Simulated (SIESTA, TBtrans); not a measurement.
# 2 layers of HfN(001) between W(100) leads (relaxed at zero bias, lead layers held): electron transport, first of a series, part 3 of 3

How does the conductance change along a series of junctions, the first being 2 layers of HfN(001) between W(100) leads (relaxed at zero bias, lead layers held)? The current runs along the third cell vector; the first and last atoms are layers of the leads.

SIESTA 5.4.2 and TBtrans 5.4.2; PBE, numerical atomic orbitals (DZP), PseudoDojo norm-conserving files converted to PSML; Green functions with half-infinite leads (the session's first sound run).

So far, conductance (G₀): step 5 (transmission at zero bias, 16 atoms, case layers 2) 0.119. Also open channels of the lead: step 5 1.35.

### 7. T(E) at 0 V, 19 atoms, case layers 3

This step: PBE, numerical atomic orbitals (DZP), PseudoDojo norm-conserving files converted to PSML; Hamiltonian of the periodic cell between leads' self-energies (TBtrans 5.4.2).

File TBT.fdf:

```
TS.Voltage 0 eV
TBT.HS DEV.TSHS
%block TBT.k
  16 0 0 0.0
  0 16 0 0.0
  0 0 1 0.0
%endblock TBT.k
%block TBT.Contour.line
  from -1.02 eV to 1.02 eV
  delta 0.04 eV
  method mid-rule
%endblock TBT.Contour.line
TBT.T.Bulk true
TBT.DOS.Gf true
TBT.T.Eig 0
TBT.Elecs.Eta 0.0001 eV
%include DEV.fdf
```

Run with:

```console
$ OMP_NUM_THREADS=1 mpirun -n 4 tbtrans TBT.fdf > s1.tbt0.out
```

The log of the run:

```text
[set-up: chosen lines alone; mixer, timer, moment and ruler lines and repeats of a warning are left out throughout]
                           *  WELCOME TO TBtrans  *
reinit: Reading from file TBT.fdf
reinit: System Label: DEV
tbt: Number of transport k-points = 130
tbt: Electronic temperature (reference)             =  300.0000 K
tbt: No applied bias
tbt:           >> Electrodes <<
tbt: >> Left
tbt:   Chemical shift                               =    0.000000 eV
tbt:   Electronic temperature                       =  300.000000 K
[...]
tbt:   Chemical shift                               =    0.000000 eV
tbt:   Electronic temperature                       =  300.000000 K
tbt:   Electrode self-energy imaginary Eta          =  0.1000E-03 eV
ts:              >> TBtrans contour <<
 Left principal cell is perfect!
 Right principal cell is perfect!
Region (11): [A]-device
  [ 5 -- 15 ]
  [ 1 -- 4 ]
  [ 16 -- 19 ]
  [ 12 -- 15 ]
Region (3): [TRI] device region
tbt: [memory] sum of electrode and sparse: 11.764 MB
tbt: Estimated file size of DEV.TBT.nc: 8.760 MB
[...]
Currents (ensure entire Fermi function window):
Left -> Right, V [V] / I [A]:  0.00000     V /  0.00000     A
Left -> Right, V [V] / P [W]:  0.00000     V /  0.00000     W
```

The job ended after 90 s (4 MPI ranks of Arm Neoverse V1, shared host; peak memory 0.22 GiB).

One spin. The transmission by energy, zero at the Fermi level:

```tsv
energy (eV)	transmission
-1.000	0.209
-0.960	0.168
-0.880	0.122
-0.840	0.120
-0.800	0.101
-0.720	0.0922
-0.680	0.115
-0.640	0.119
-0.560	0.0797
-0.520	0.0614
-0.440	0.0665
-0.400	0.0699
-0.360	0.0747
-0.280	0.0779
-0.240	0.0563
-0.200	0.0540
-0.120	0.0448
-0.080	0.0479
-0.040	0.0550
0.000	0.0714
0.040	0.0658
0.080	0.0701
0.120	0.0459
0.200	0.0527
0.240	0.0535
0.280	0.0521
0.360	0.0600
0.400	0.0653
0.440	0.0950
0.520	0.116
0.560	0.101
0.640	0.128
0.680	0.128
0.720	0.115
0.800	0.118
0.840	0.128
0.880	0.146
0.960	0.201
1.000	0.249
```

The conductance is 0.0633 G0, 0.53 times that of the case layers 2. That is a thermal mean; T at the Fermi level itself gives 0.0714 G0, and T(E) is not smooth near it. The layers next to the electrodes carry up to 11 times the density of states of their neighbours, as a mean over the energy window, which a clean join to the bulk electrodes would not give, so these densities of states aren't the junction's own. In two junctions of this kind that were run again with their own Hamiltonian in the electrode layers, the excess vanished and the conductance moved by 4 and 5 % (one of them with a smaller broadening too); single k-points can move more. Per area that is a resistance of 0.0206 Ω µm².

### 8. T(E) at 0 V, 20 atoms, case layers 4

System of this step: 4 layers of HfN(001) between W(100) leads as built, then relaxed. The cell holds 20 atoms: 12 W, 4 N and 4 Hf. Cell: a = 3.180 Å, b = 3.180 Å, c = 28.600 Å, α = 90.0°, β = 90.0°, γ = 90.0°. Regions: left electrode layer, 4 atoms (4 W); scattering region, 12 atoms (4 W, 4 N and 4 Hf); right electrode layer, 4 atoms (4 W). The structure's axis is c.

Changed here: layers 4. The self-consistent run for this step, of the same form as before, is left out; it ended after 28 cycles.

TBT.fdf is that of step 7.

Run with:

```console
$ OMP_NUM_THREADS=1 mpirun -n 4 tbtrans TBT.fdf > s2.tbt0.out
```

The log of the run:

```text
[set-up: chosen lines alone; mixer, timer, moment and ruler lines and repeats of a warning are left out throughout]
                           *  WELCOME TO TBtrans  *
reinit: Reading from file TBT.fdf
reinit: System Label: DEV
tbt: Number of transport k-points = 130
tbt: Electronic temperature (reference)             =  300.0000 K
tbt: No applied bias
tbt:           >> Electrodes <<
tbt: >> Left
tbt:   Chemical shift                               =    0.000000 eV
tbt:   Electronic temperature                       =  300.000000 K
[...]
tbt:   Chemical shift                               =    0.000000 eV
tbt:   Electronic temperature                       =  300.000000 K
tbt:   Electrode self-energy imaginary Eta          =  0.1000E-03 eV
ts:              >> TBtrans contour <<
 Left principal cell is perfect!
 Right principal cell is perfect!
Region (12): [A]-device
  [ 5 -- 16 ]
  [ 1 -- 4 ]
  [ 17 -- 20 ]
  [ 12 -- 16 ]
Region (3): [TRI] device region
tbt: [memory] sum of electrode and sparse: 12.470 MB
tbt: Estimated file size of DEV.TBT.nc: 9.089 MB
[...]
Currents (ensure entire Fermi function window):
Left -> Right, V [V] / I [A]:  0.00000     V /  0.00000     A
Left -> Right, V [V] / P [W]:  0.00000     V /  0.00000     W
```

Wall time 92 s (4 MPI ranks); peak memory 0.23 GiB.

One spin. Transmission against energy, zero at the Fermi level:

```tsv
energy (eV)	transmission
-1.000	0.0524
-0.920	0.0483
-0.800	0.0411
-0.720	0.0383
-0.600	0.0446
-0.520	0.0714
-0.440	0.0458
-0.320	0.0498
-0.240	0.0601
-0.160	0.0678
-0.040	0.0700
0.000	0.0712
0.040	0.0647
0.160	0.0687
0.240	0.0753
0.320	0.0729
0.440	0.156
0.520	0.206
0.600	0.234
0.720	0.379
0.800	0.446
0.920	0.484
1.000	0.493
```

The conductance is 0.0680 G0, 0.57 times that of the case layers 2. The layers next to the electrodes carry up to 9.6 times the density of states of their neighbours, as a mean over the energy window, which a clean join to the bulk electrodes would not give, so these densities of states aren't the junction's own. In two junctions of this kind that were run again with their own Hamiltonian in the electrode layers, the excess vanished and the conductance moved by 4 and 5 % (one of them with a smaller broadening too); single k-points can move more. Per area that is a resistance of 0.0192 Ω µm², or 18.2 fΩ m² once the contact resistance of the lead's 1.338 channels (thermal mean) is taken off.

### 9. T(E) at 0 V, 23 atoms, case layers 5

System of this step: 5 layers of HfN(001) between W(100) leads as built, then relaxed. The cell holds 23 atoms: 13 W, 5 N and 5 Hf. Its edges and angles: a = 3.180 Å, b = 3.180 Å, c = 32.460 Å, α = 90.0°, β = 90.0°, γ = 90.0°. Regions: left electrode layer, 4 atoms (4 W); scattering region, 15 atoms (5 W, 5 N and 5 Hf); right electrode layer, 4 atoms (4 W). The structure's axis is c.

Changed here: layers 5. The self-consistent run for this step, of the same form as before, is left out; it ended after 30 cycles.

TBT.fdf is that of step 8.

Run with:

```console
$ OMP_NUM_THREADS=1 mpirun -n 4 tbtrans TBT.fdf > s3.tbt0.out
```

The log of the run:

```text
[set-up: chosen lines alone; mixer, timer, moment and ruler lines and repeats of a warning are left out throughout]
                           *  WELCOME TO TBtrans  *
reinit: Reading from file TBT.fdf
reinit: System Label: DEV
tbt: Number of transport k-points = 130
tbt: Electronic temperature (reference)             =  300.0000 K
tbt: No applied bias
tbt:           >> Electrodes <<
tbt: >> Left
tbt:   Chemical shift                               =    0.000000 eV
tbt:   Electronic temperature                       =  300.000000 K
[...]
tbt:   Chemical shift                               =    0.000000 eV
tbt:   Electronic temperature                       =  300.000000 K
tbt:   Electrode self-energy imaginary Eta          =  0.1000E-03 eV
ts:              >> TBtrans contour <<
 Left principal cell is perfect!
 Right principal cell is perfect!
Region (15): [A]-device
  [ 5 -- 19 ]
  [ 1 -- 4 ]
  [ 20 -- 23 ]
  [ 16 -- 19 ]
Region (3): [TRI] device region
tbt: [memory] sum of electrode and sparse: 13.943 MB
tbt: Estimated file size of DEV.TBT.nc: 10.379 MB
[...]
Currents (ensure entire Fermi function window):
Left -> Right, V [V] / I [A]:  0.00000     V /  0.00000     A
Left -> Right, V [V] / P [W]:  0.00000     V /  0.00000     W
```

Wall time 96 s (4 MPI ranks); peak memory 0.25 GiB.

One spin. Transmission against energy, zero at the Fermi level:

energy (eV), transmission and a bar:
```
   -1.000      0.202 ########################
   -0.960      0.171 ####################
   -0.880      0.107 ###########
   -0.840      0.069 #######
   -0.800      0.052 ####
   -0.720      0.032 ##
   -0.680      0.052 ####
   -0.640      0.046 ####
   -0.560      0.033 ##
   -0.520      0.040 ###
   -0.440      0.035 ##
   -0.400      0.035 ##
   -0.360      0.034 ##
   -0.280      0.027 #
   -0.240      0.022 
   -0.200      0.029 #
   -0.120      0.018 
   -0.080      0.020 
   -0.040      0.036 ##
    0.000      0.029 #
    0.040      0.036 ##
    0.080      0.069 ######
    0.120      0.086 #########
    0.200      0.046 ####
    0.240      0.061 #####
    0.280      0.077 ########
    0.320      0.147 #################
    0.360      0.144 ################
    0.400      0.126 ##############
    0.440      0.133 ###############
    0.520      0.167 ###################
    0.560      0.202 ########################
    0.640      0.212 #########################
    0.680      0.243 #############################
    0.720      0.239 #############################
    0.800      0.221 ##########################
    0.840      0.220 ##########################
    0.880      0.220 ##########################
    0.920      0.250 ##############################
    0.960      0.219 ##########################
    1.000      0.227 ###########################
```

The conductance is 0.0347 G0, 0.29 times that of the case layers 2. That is a thermal mean; T at the Fermi level itself gives 0.0289 G0, and T(E) is not smooth near it. The layers next to the electrodes carry up to 6.8 times the density of states of their neighbours, as a mean over the energy window, which a clean join to the bulk electrodes would not give, so these densities of states aren't the junction's own. In two junctions of this kind that were run again with their own Hamiltonian in the electrode layers, the excess vanished and the conductance moved by 4 and 5 % (one of them with a smaller broadening too); single k-points can move more. Per area that is a resistance of 0.0376 Ω µm².

### 10. T(E) at 0 V, 24 atoms, case layers 6

System of this step: 6 layers of HfN(001) between W(100) leads as built, then relaxed. The cell holds 24 atoms: 12 W, 6 N and 6 Hf. Cell: a = 3.180 Å, b = 3.180 Å, c = 33.140 Å, α = 90.0°, β = 90.0°, γ = 90.0°. Regions: left electrode layer, 4 atoms (4 W); scattering region, 16 atoms (4 W, 6 N and 6 Hf); right electrode layer, 4 atoms (4 W). The structure's axis is c.

Changed here: layers 6. The self-consistent run for this step, of the same form as before, is left out; it ended after 31 cycles.

TBT.fdf is that of step 9.

Run with:

```console
$ OMP_NUM_THREADS=1 mpirun -n 4 tbtrans TBT.fdf > s4.tbt0.out
```

The log of the run:

```text
[set-up: chosen lines alone; mixer, timer, moment and ruler lines and repeats of a warning are left out throughout]
                           *  WELCOME TO TBtrans  *
reinit: Reading from file TBT.fdf
reinit: System Label: DEV
tbt: Number of transport k-points = 130
tbt: Electronic temperature (reference)             =  300.0000 K
tbt: No applied bias
tbt:           >> Electrodes <<
tbt: >> Left
tbt:   Chemical shift                               =    0.000000 eV
tbt:   Electronic temperature                       =  300.000000 K
[...]
tbt:   Chemical shift                               =    0.000000 eV
tbt:   Electronic temperature                       =  300.000000 K
tbt:   Electrode self-energy imaginary Eta          =  0.1000E-03 eV
ts:              >> TBtrans contour <<
 Left principal cell is perfect!
 Right principal cell is perfect!
Region (16): [A]-device
  [ 5 -- 20 ]
  [ 1 -- 4 ]
  [ 21 -- 24 ]
  [ 16 -- 20 ]
Region (3): [TRI] device region
tbt: [memory] sum of electrode and sparse: 14.449 MB
tbt: Estimated file size of DEV.TBT.nc: 10.708 MB
[...]
Currents (ensure entire Fermi function window):
Left -> Right, V [V] / I [A]:  0.00000     V /  0.00000     A
Left -> Right, V [V] / P [W]:  0.00000     V /  0.00000     W
```

The job ended after 1.7 min (4 MPI ranks; peak memory 0.26 GiB).

One spin. The transmission by energy, zero at the Fermi level:

```tsv
energy (eV)	transmission
-1.000	0.0474
-0.920	0.0441
-0.800	0.0198
-0.720	0.0180
-0.600	0.0344
-0.520	0.0143
-0.440	0.0271
-0.320	0.0414
-0.240	0.0108
-0.160	0.0142
-0.040	0.0474
0.000	0.0642
0.040	0.0838
0.160	0.0569
0.240	0.103
0.320	0.0977
0.440	0.132
0.520	0.158
0.600	0.147
0.720	0.208
0.800	0.213
0.920	0.246
1.000	0.351
```

The conductance is 0.0616 G0, 0.52 times that of the case layers 2. The layers next to the electrodes carry up to 15 times the density of states of their neighbours, as a mean over the energy window, which a clean join to the bulk electrodes would not give, so these densities of states aren't the junction's own. In two junctions of this kind that were run again with their own Hamiltonian in the electrode layers, the excess vanished and the conductance moved by 4 and 5 % (one of them with a smaller broadening too); single k-points can move more. Per area that is a resistance of 0.0212 Ω µm².

### 11. Transmission at zero bias, 27 atoms, case layers 7

System of this step: 7 layers of HfN(001) between W(100) leads as built, then relaxed. The cell holds 27 atoms: 13 W, 7 N and 7 Hf. Cell: a = 3.180 Å, b = 3.180 Å, c = 37.000 Å, α = 90.0°, β = 90.0°, γ = 90.0°. Regions: left electrode layer, 4 atoms (4 W); scattering region, 19 atoms (5 W, 7 N and 7 Hf); right electrode layer, 4 atoms (4 W). The structure's axis is c.

Changed here: layers 7. The self-consistent run for this step, of the same form as before, is left out; it ended after 31 cycles.

TBT.fdf is that of step 10.

Run with:

```console
$ OMP_NUM_THREADS=1 mpirun -n 4 tbtrans TBT.fdf > s5.tbt0.out
```

The log of the run:

```text
[set-up: chosen lines alone; mixer, timer, moment and ruler lines and repeats of a warning are left out throughout]
                           *  WELCOME TO TBtrans  *
reinit: Reading from file TBT.fdf
reinit: System Label: DEV
tbt: Number of transport k-points = 130
tbt: Electronic temperature (reference)             =  300.0000 K
tbt: No applied bias
tbt:           >> Electrodes <<
tbt: >> Left
tbt:   Chemical shift                               =    0.000000 eV
tbt:   Electronic temperature                       =  300.000000 K
[...]
tbt:   Chemical shift                               =    0.000000 eV
tbt:   Electronic temperature                       =  300.000000 K
tbt:   Electrode self-energy imaginary Eta          =  0.1000E-03 eV
ts:              >> TBtrans contour <<
 Left principal cell is perfect!
 Right principal cell is perfect!
Region (19): [A]-device
  [ 5 -- 23 ]
  [ 1 -- 4 ]
  [ 24 -- 27 ]
  [ 20 -- 23 ]
Region (4): [TRI] device region
tbt: [memory] sum of electrode and sparse: 16.088 MB
tbt: Estimated file size of DEV.TBT.nc: 11.998 MB
[...]
Currents (ensure entire Fermi function window):
Left -> Right, V [V] / I [A]:  0.00000     V /  0.00000     A
Left -> Right, V [V] / P [W]:  0.00000     V /  0.00000     W
```

The job ended after 1.8 min (4 MPI ranks; peak memory 0.27 GiB).

One spin. Transmission against energy, zero at the Fermi level:

```tsv
energy (eV)	transmission
-1.000	0.0972
-0.920	0.0493
-0.800	0.0508
-0.720	0.0749
-0.600	0.0969
-0.520	0.0622
-0.440	0.0575
-0.320	0.0576
-0.240	0.0406
-0.160	0.0410
-0.120	0.0628
-0.040	0.0458
0.000	0.0707
0.040	0.0666
0.160	0.0809
0.240	0.0972
0.320	0.101
0.440	0.156
0.520	0.152
0.600	0.173
0.720	0.171
0.760	0.205
0.800	0.193
0.920	0.251
1.000	0.307
```

The conductance is 0.0612 G0, 0.52 times that of the case layers 2. That is a thermal mean; T at the Fermi level itself gives 0.0707 G0, and T(E) is not smooth near it. The layers next to the electrodes carry up to 10 times the density of states of their neighbours, as a mean over the energy window, which a clean join to the bulk electrodes would not give, so these densities of states aren't the junction's own. In two junctions of this kind that were run again with their own Hamiltonian in the electrode layers, the excess vanished and the conductance moved by 4 and 5 % (one of them with a smaller broadening too); single k-points can move more. Per area that is a resistance of 0.0213 Ω µm².

### 12. The series together

The series side by side:

```tsv
case	conductance (G₀)
layers 2	0.1188
layers 3	0.06334
layers 4	0.06804
layers 5	0.03473
layers 6	0.06156
layers 7	0.06125
```

The runs together. Transmission against energy, zero at the Fermi level:

```tsv
energy (eV)	layers 2	layers 3	layers 4	layers 5	layers 6	layers 7
-1.000	0.321	0.209	0.0524	0.202	0.0474	0.0972
-0.920	0.242	0.154	0.0483	0.131	0.0441	0.0493
-0.800	0.183	0.101	0.0411	0.0521	0.0198	0.0508
-0.680	0.184	0.115	0.0527	0.0517	0.0325	0.0725
-0.640	0.188	0.119	0.0487	0.0458	0.0403	0.0857
-0.600	0.174	0.0908	0.0446	0.0424	0.0344	0.0969
-0.560	0.199	0.0797	0.0416	0.0333	0.0176	0.0692
-0.520	0.167	0.0614	0.0714	0.0401	0.0143	0.0622
-0.480	0.176	0.0634	0.0416	0.0373	0.0179	0.0592
-0.400	0.143	0.0699	0.0441	0.0347	0.0174	0.0583
-0.280	0.150	0.0779	0.0540	0.0272	0.0105	0.0459
-0.200	0.130	0.0540	0.0834	0.0285	0.0117	0.0390
-0.120	0.119	0.0448	0.0644	0.0183	0.0151	0.0628
0.000	0.121	0.0714	0.0712	0.0289	0.0642	0.0707
0.120	0.120	0.0459	0.0606	0.0856	0.0568	0.0906
0.200	0.136	0.0527	0.0747	0.0457	0.0687	0.0829
0.280	0.104	0.0521	0.0623	0.0773	0.0826	0.107
0.400	0.103	0.0653	0.129	0.126	0.135	0.109
0.520	0.141	0.116	0.206	0.167	0.158	0.152
0.560	0.165	0.101	0.211	0.202	0.139	0.180
0.600	0.154	0.101	0.234	0.199	0.147	0.173
0.680	0.166	0.128	0.333	0.243	0.211	0.162
0.800	0.164	0.118	0.446	0.221	0.213	0.193
0.920	0.181	0.170	0.484	0.250	0.246	0.251
1.000	0.192	0.249	0.493	0.227	0.351	0.307
```

### 13. Trend over the series

This step: conductance over a series of junctions (SIESTA post-processed).

The members are gathered to read the trend.

Conductance against layers:

```tsv
layers	conductance (G0 = 2e²/h, a cell)
2.00	0.119
3.00	0.0633
4.00	0.0680
5.00	0.0347
6.00	0.0616
7.00	0.0612
```

### 14. Outcome

| Item | Value |
| --- | --- |
| conductance, layers 2 | 0.119 G₀ |
| conductance, layers 7 | 0.0612 G₀ |
| largest force component left on a free atom in the relaxation shown, at its settings | 0.0800 eV/Å |

The conductance goes from 0.119 to 0.0612 G0 as the number of layers goes from 2 to 7, not monotonically: its largest value, 0.119 G0, lies at 2 and its least, 0.0347 G0, at 5. In the case layers 2 the junction passes 8.9 % of what the lead's channels allow. In the case layers 5 T(E) doesn't run one way near the Fermi level; it lies from 0.020 to 0.069 within 0.08 eV. The transverse mesh and the energy step were not refined, so the conductance is not shown to be converged. The join to the bulk electrodes is poor in 6 of the transmission runs shown, as the density of states beside them shows, so differences of a few per cent between cases aren't significant. The film is strained to the lead's lattice, with one termination and registry. Spin-orbit coupling is left out. Of the session's 28 records, 17 are not shown: repeated electrode runs and relaxations, cycles of the same form as earlier ones, some side tests of settings, or summaries that rest on unsound runs.

[Logs are printed without paths, hosts, clocks, repeated set-up lines and the standing remarks that a program may print on its own settings, such as how far it seeks lower states.]

[Hosts, paths, dates, database ids (printed as entryN), source tags and the programs' standing remarks are cut or masked in the printed files.]

[The hand estimate by Mott's formula is printed only where it lies within 25 % of the full integral.]
